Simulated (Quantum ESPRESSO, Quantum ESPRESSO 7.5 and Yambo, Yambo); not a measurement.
# Converging GW for Ti2CO2 (MXene monolayer) in Yambo

Aim: raise bands and screening cutoff together for Ti2CO2 (MXene monolayer) and follow gap.

Calculated with Quantum ESPRESSO 7.5 and Yambo 5.3.0; PBE and many-body steps on it, plane waves.

### Step 1. The structure

The cell holds 5 atoms: 1 C, 2 Ti and 2 O. Its edges and angles: a = 3.029 Å, b = 3.029 Å, c = 18.000 Å, α = 90.0°, β = 90.0°, γ = 120.0°. Vacuum lies along c.

The structure was relaxed with PBE. The runs that relaxed it are not among those shown.

### Step 2. Empty states on the mesh, 9×9×1 mesh, 210 bands

This step: Quantum ESPRESSO 7.5; DFT, PBE, plane waves, norm-conserving pseudopotentials.

The sums over transitions need many empty states on a uniform mesh; this step solves for them.

The input, pw.in:

```
&control
  calculation = 'nscf'
  prefix = 'x'
  outdir = 'o'
  pseudo_dir = 'pseudo'
/
&system
  ibrav = 0
  nat = 5
  ntyp = 3
  ecutwfc = 76.0
  nbnd = 210
  force_symmorphic = .true.
/
&electrons
  conv_thr = 1e-9
  electron_maxstep = 80
  diago_full_acc = .true.
  diago_thr_init = 5e-6
/
ATOMIC_SPECIES
  C 12.011 C.upf
  Ti 47.867 Ti.upf
  O 15.999 O.upf
CELL_PARAMETERS angstrom
  3.0291319130 -0.0000000002 0.0000000000
  -1.5145659563 2.6233051882 0.0000000000
  0.0000000000 0.0000000000 18.0000000000
ATOMIC_POSITIONS crystal
  C 0.0000000000 0.0000000000 0.5000000000
  Ti 0.3333333333 0.6666666667 0.5725987527
  Ti 0.6666666667 0.3333333333 0.4274012473
  O 0.6666666667 0.3333333333 0.6228029936
  O 0.3333333333 0.6666666667 0.3771970064
K_POINTS automatic
  9 9 1 0 0 0
```

Run with:

```console
> OMP_NUM_THREADS=1 mpirun -n 8 pw.x -nk 4 -in pw.in > pw.out
```

Output:

```text
Program PWSCF v.7.5 starts

     This program is part of the open-source Quantum ESPRESSO suite
     for quantum simulation of materials; please cite
         "P. Giannozzi et al., J. Phys.:Condens. Matter 21 395502 (2009);
         "P. Giannozzi et al., J. Phys.:Condens. Matter 29 465901 (2017);
         "P. Giannozzi et al., J. Chem. Phys. 152 154105 (2020);
     in publications or presentations arising from this work. More details at

     Atomic positions and unit cell read from directory:
     o/x.save/

     Message from routine setup:
[...]
k = 0.0000 0.2566 0.0000 ( 10770 PWs)   bands (ev):

[...]
29.1540  29.8935  30.0464  30.2684  30.2743  31.5084  32.0281  32.3063
     [... 15 further rows ...]
    68.3278  68.4010  68.6531  68.6531  68.8728  69.2332  69.7139  69.8569
    70.0349  70.2970

          k = 0.0000 0.3849 0.0000 ( 10776 PWs)   bands (ev):

     [... further k-points ...]

     highest occupied, lowest unoccupied level (ev):     0.7887    1.1487

     XML data file, pseudopotentials, collected wavefunctions

=------------------------------------------------------------------------------=
   JOB DONE.
=------------------------------------------------------------------------------=
```

Elapsed: 23 s, on 8 MPI ranks of Intel Xeon at 2.60GHz (Ice Lake), shared host; peak memory 1.3 GiB.

This step gave:

```
gap                                                           : 0.3600 eV
k of the valence top                                          : 0, 0, 0
k of the conduction bottom                                    : 0, 0.4444, 0
least direct gap                                              : 0.6499 eV
k points computed                                             : 12
lowest point of the top converged band, above the valence top : 64.9001 eV
```

On this mesh the gap is 0.360 eV.

The density comes from a self-consistent run that is not shown.

### Step 3. Conversion and set-up

This step: Yambo 5.3.0; conversion and set-up on PBE, plane waves, norm-conserving pseudopotentials.

The states are converted to the many-body program's format and the q mesh is built.

Run with:

```console
> (cd o/x.save; p2y > p2y.log; mv SAVE ../..); yambo > setup.log
```

Output:

```text
 Yambo, version 5.3.0

 [02] CORE Variables Setup
 =========================

  [02.01] Unit cells
  ==================

  Cell kind             :  HCP
  Atoms in the cell     :  C  Ti  O
  number of C  atoms    :  1
  number of Ti atoms    :  2
  number of O  atoms    :  2

  List of atomic masses
  Mass of C     :  12.01100
  Mass of Ti    :  47.86700
  Mass of O     :  15.99900

  List of atomic coordinates    : [cc]
  C1       :   0.00000   0.00000  17.00754  order 1
  Ti1       : -0.34248E-10   3.3049       19.477      order 2
[...]
K/Q-points units:
 rlu = crystal or reduced units; cc = cartesian coordinates; iku = interal k-units

 Q [ 1]         [rlu]:  0.000000  0.000000  0.000000
 Q [ 2]         [rlu]: -0.30039E-17  0.11111       0.0000
 Q [ 3]         [rlu]: -0.60078E-17  0.22222       0.0000
[...]
Q [ 8]         [rlu]:  0.111111  0.333333  0.000000
 Q [ 9]         [rlu]:  0.111111  0.444444  0.000000
 Q [10]         [rlu]:  0.222222  0.222222  0.000000
 Q [11]         [rlu]:  0.222222  0.333333  0.000000
 Q [12]         [rlu]:  0.333333  0.333333  0.000000

  [03.01] X indexes
  =================

   [03.01.01] Sigma indexes
   ========================

 [06] Game Over & Game summary
```

### Step 4. 59 bands, 81.6 eV

G0W0 replaces the xc potential by the self-energy, built once from these orbitals. Only a window of levels is corrected, while the sums run over the empty bands that the input names.

This step: G0W0 on PBE, plane waves, norm-conserving pseudopotentials.

The input, gw1.in:

```
HF_and_locXC
gw0
dyson
ppa
em1d
rim_cut
rim_w
RandQpts= 3000000
RandGvec= 100 RL
CUTGeo= "slab z"
RandGvecW= 9 RL
EXXRLvcs= 76 Ry
VXCRLvcs= 304 Ry
Chimod= "HARTREE"
% BndsRnXp
 1 | 59 |
%
NGsBlkXp= 6 Ry
% LongDrXp
 1 | 1 | 0 |
%
% GbndRnge
 1 | 59 |
%
DysSolver= "n"
ExtendOut
PPAPntXp= 27.21138 eV
% QPkrange
 1 | 1 | 19 | 22 |
 5 | 5 | 19 | 22 |
%
```

Run with:

```console
> OMP_NUM_THREADS=1 mpirun -n 8 yambo -F gw1.in -J gw1 -C gw1 > gw1.log
```

Output:

```text
 Yambo, version 5.3.0

 [02] CORE Variables Setup
 =========================

  [... cell, symmetries and grids as in the set-up ...]

  [02.05] Energies & Occupations
  ==============================

  [X] === General ===
  [X] Electronic Temperature                        :  0.000000  0.000000 [eV K]
  [X] Bosonic    Temperature                        :  0.000000  0.000000 [eV K]
  [X] Finite Temperature mode                       : no
  [X] El. density                                   :  0.27965E+24 [cm-3]
  [X] Fermi Level                                   :  0.788688 [eV]

  [X] === Gaps and Widths ===
  [X] Conduction Band Min                           :  0.359985 [eV]
  [X] Valence Band Max                              :  0.000000 [eV]
  [X] Filled Bands                                  :  20
  [X] Empty Bands                                   :   21  210
  [X] Direct Gap                                    :  0.649931 [eV]
  [X] Direct Gap localized at k                     :  1
  [X] Indirect Gap                                  :  0.359985 [eV]
  [X] Indirect Gap between kpts                     :   1   5
  [X] Last valence band width                       :  2.814646 [eV]
  [X] 1st conduction band width                     :  0.789666 [eV]

 [03] Transferred momenta grid and indexing
 ==========================================

 IBZ Q-points                                      :  12
 BZ  Q-points                                      :   81

 K/Q-points units:
 rlu = crystal or reduced units; cc = cartesian coordinates; iku = interal k-units

 Q [ 1]         [rlu]:  0.000000  0.000000  0.000000
 Q [ 2]         [rlu]: -0.30039E-17  0.11111       0.0000
 Q [ 3]         [rlu]: -0.60078E-17  0.22222       0.0000
 Q [ 4]         [rlu]: -0.90117E-17  0.33333       0.0000
 Q [ 5]         [rlu]: -0.12016E-16  0.44444       0.0000
 Q [ 6]         [rlu]:  0.111111  0.111111  0.000000
 Q [ 7]         [rlu]:  0.111111  0.222222  0.000000
 Q [ 8]         [rlu]:  0.111111  0.333333  0.000000
 Q [ 9]         [rlu]:  0.111111  0.444444  0.000000
 Q [10]         [rlu]:  0.222222  0.222222  0.000000
 Q [11]         [rlu]:  0.222222  0.333333  0.000000
 Q [12]         [rlu]:  0.333333  0.333333  0.000000

 [04] Coloumb potential Random Integration (RIM)
 ===============================================

 Performing RIM of v_slab

  [04.01] RIM initialization
  ==========================

  * Diagonal components only detected *

  8 x (sBL volume)        :  0.025381 [a.u.]
  sBZ random points       :  3000000
  Points outside the sBZ  :  24000829
  RL volume               :  0.256982 [a.u.]
  Integrated volume       :  0.256974 [a.u.]

  [04.02] RIM integrals
  =====================

  Gamma point sphere radius             :  0.033067 [a.u.]
  Points outside the sphere             :  2398884
  [Int_sBZ(q=0) 1/q^2]*(Vol_sBZ)^(-1/3) =:  7.501542
                                 should be <:  7.795600

  Summary of Coulomb integrals for non-metallic bands |Q|[au] RIM/Bare

  Q [1] 0.100000E-4 0.962279 * Q [2] 0.140828 1.003926
  Q [6] 0.243922 1.026489 * Q [3] 0.281656 1.024712
  Q [7] 0.372596 1.018044 * Q [4] 0.422485 1.014796
  Q [10] 0.487843 1.011456 * Q [8] 0.507763 1.010639
  Q [5] 0.563313 1.008724 * Q [11] 0.613856 1.007362
  Q [9] 0.645356 1.006671 * Q [12] 0.731765 1.005179
  Non-periodic chartesian directions : none
  Optical renormalization            :  34.01507 [au]
  Polarizability dimension           : length

 [05] Coloumb potential CutOffslab
 =================================

 Cut directionsZ
 Slab Cutoff:Z
 Symmetry test passed : yes

 [WARNING] [Xp] User bands 1-59 break level degeneracy

 [06] Dipoles
 ============

  [06.01] Setup: observables and procedures
  =========================================

  [WARNING] [x,Vnl] slows the Dipoles computation. To neglect it rename the ns.kb_pp file

 [07] Dynamic Dielectric Matrix (PPA)
 ====================================

 [SLK-Inversion]  Pools        :  2
 [SLK-Inversion]  BLACS grid   :  2  2

[...]
BZ energy Double Grid                            : no
  BZ energy DbGd points                            : 0
  BZ Q point size factor                           : -1.000000
  X Optical Averaged directions                    : none

 [08] Local Exchange-Correlation + Non-Local Fock
 ================================================

 [VXC] Plane waves :   86337
 [EXS] Plane waves :  10745

 QP @ state[ 1 ] K range:  1  1
 QP @ state[ 1 ] b range:  19  22
 QP @ state[ 2 ] K range:   5   5
 QP @ state[ 2 ] b range:  19  22

 [xc] Functional : Perdew, Burke & Ernzerhof(X)+Perdew, Burke & Ernzerhof(C)
 [xc] LIBXC used to calculate xc functional
  PP Number of Atomic Species                      :  3
  NLCC RL compoments                               :   86337
  PP Number of Atomic Species                      :  3
  NLCC RL compoments                               :   86337

 [xc] E_xc :  -23.30787 [Ha]
      E_xc :  -46.61575 [Ry]

  Local XC kind (lXC) : Perdew, Burke & Ernzerhof(X)+Perdew, Burke & Ernzerhof(C)
  Non-Local XC kind (nlXC) : Hartree-Fock

  Corrections @ K [1] :  [eV]
 <19|nlXC|19> = -18.33293 -0.18134E-17 <19|lXC|19> = -17.47695  0.000000
 <20|nlXC|20> = -18.33293  0.68642E-17 <20|lXC|20> = -17.47695  0.000000
 <21|nlXC|21> = -12.84334  0.26556E-17 <21|lXC|21> = -19.73059  0.000000
 <22|nlXC|22> = -12.84335 -0.27209E-17 <22|lXC|22> = -19.73059 -0.75527E-15

  Corrections @ K [5] :  [eV]
 <19|nlXC|19> = -19.71476  0.57288E-17 <19|lXC|19> = -16.93798 -0.47204E-16
 <20|nlXC|20> = -18.40304  0.15666E-16 <20|lXC|20> = -16.60656 -0.43332E-16
 <21|nlXC|21> = -13.15493  0.44596E-18 <21|lXC|21> = -18.77189  0.000000
 <22|nlXC|22> = -12.24535  0.56936E-18 <22|lXC|22> = -20.26081  0.000000

 [09] Dyson equation: Newton solver
 ==================================

  [09.01] RIM-W interpolation
  ===========================

  [WARNING] RIM-W works only for 2D semiconductors with slab cutoff
  Found compatible q grid: 2D
  q_min[ 1 ]:  0.11111      0.31452E-11   0.0000     [rlu]
   0.111111  0.055556  0.000000 [iku]
  q_min[ 2 ]:  0.26210E-11  0.11111       0.0000     [rlu]
   0.11092E-10  0.11111       0.0000     [iku]
  G-vectors :   9
  G-vectors loaded:   63
  Number of interpolated frequencies:  2

  Evaluating coefficients q = 0
  Evaluating coefficients q = 0

  [09.02] RIM-W integrals
  =======================

  8 x (sBL volume)        :  0.025381 [a.u.]
  sBZ random points       :  3000000
  Points outside the sBZ  :  24000829
  RL volume               :  0.256982 [a.u.]
  Integrated volume       :  0.256974 [a.u.]

  [09.03] RIM integrals
  =====================

  Comparison between head Wc = W - v averages: < Wc > [au] RIM-W/RIM

   < -Wc [Q = 1] > 0.372588E-1 0.112822E-3 * < -Wc [Q = 2] > 0.004739 0.004600
   < -Wc [Q = 3] > 0.894324E-3 0.877574E-3 * < -Wc [Q = 4] > 0.316439E-3 0.313483E-3
   < -Wc [Q = 5] > 0.148021E-3 0.147213E-3 * < -Wc [Q = 6] > 0.001286 0.001257
   < -Wc [Q = 7] > 0.438541E-3 0.433715E-3 * < -Wc [Q = 8] > 0.195492E-3 0.194342E-3
   < -Wc [Q = 9] > 0.101974E-3 0.101550E-3 * < -Wc [Q = 10] > 0.217539E-3 0.216209E-3
   < -Wc [Q = 11] > 0.117099E-3 0.116627E-3 * < -Wc [Q = 12] > 0.710736E-4 0.708281E-4

  Comparison between head Wc = W - v averages: < Wc > [au] RIM-W/RIM

   < -Wc [G = 1,G`=0] > 0.372588E-1 0.112822E-3 * < -Wc [G = 2,G`=0] >-0.001771 0.000000
   < -Wc [G = 3,G`=0] >-0.001771 0.000000 * < -Wc [G = 4,G`=0] > 0.255439E-4  0.00000
   < -Wc [G = 5,G`=0] > 0.255485E-4  0.00000 * < -Wc [G = 6,G`=0] > 0.109604E-3  0.00000
   < -Wc [G = 7,G`=0] > 0.109600E-3  0.00000 * < -Wc [G = 8,G`=0] >-0.230916E-4  0.00000
   < -Wc [G = 9,G`=0] >-0.230923E-4  0.00000

 [10] G0W0 (W PPA)
 =================

 [  GW  ] Bands range     :    1   59
 [GW/PPA] G damping       :  0.100000 [eV]

 QP @ state[ 1 ] K range:  1  1
 QP @ state[ 1 ] b range:  19  22
 QP @ state[ 2 ] K range:   5   5
 QP @ state[ 2 ] b range:  19  22

  Sc/G bands                                       :    1   59
  Sc/G damping                                     :  0.100000 ev
  Sc bands terminator                              : no
  Sx RL components                                 :  10745

  QP @ state[ 1 ] K range                          :  1  1
  QP @ state[ 1 ] b range                          :  19  22
  QP @ state[ 2 ] K range                          :   5   5
  QP @ state[ 2 ] b range                          :  19  22
  GF energies kind                                 : Perdew, Burke & Ernzerhof(X)+Perdew, Burke & Ernzerhof(C)
  GF WF`s kind                                     : Perdew, Burke & Ernzerhof(X)+Perdew, Burke & Ernzerhof(C)
  Xs energies kind                                 : Perdew, Burke & Ernzerhof(X)+Perdew, Burke & Ernzerhof(C)
  Xs WF`s kind                                     : Perdew, Burke & Ernzerhof(X)+Perdew, Burke & Ernzerhof(C)

 [14] Game Over & Game summary
```

Numbers from this step:

```
G0W0 gap on the points computed              : 1.035 eV
starting gap on the mesh                     : 0.3600 eV
k of the valence top                         : 0, 0, 0
k of the conduction bottom                   : 0, 0.4444, 0
least direct G0W0 gap on the computed points : 1.519 eV
Z at the valence top                         : 0.7105
Z at the conduction bottom                   : 0.6963
```

The gap on the mesh goes from 0.36 eV to 1.04 eV, a correction of +0.68 eV.

(Continued in part 2 of 2.)

[Paths, hosts, dates, memory and timing lines, banners, echoed tables and standing remarks are left out of the program output.]

[Logs are printed without paths, hosts, clocks, repeated set-up lines and the standing remarks that a program may print on its own settings, such as how far it seeks lower states.]

[Runs of the session that timed out or met a known fault of the program may be left out.]

[Hosts, paths, dates, database ids (printed as entryN), source tags and the programs' standing remarks are cut or masked in the printed files.]
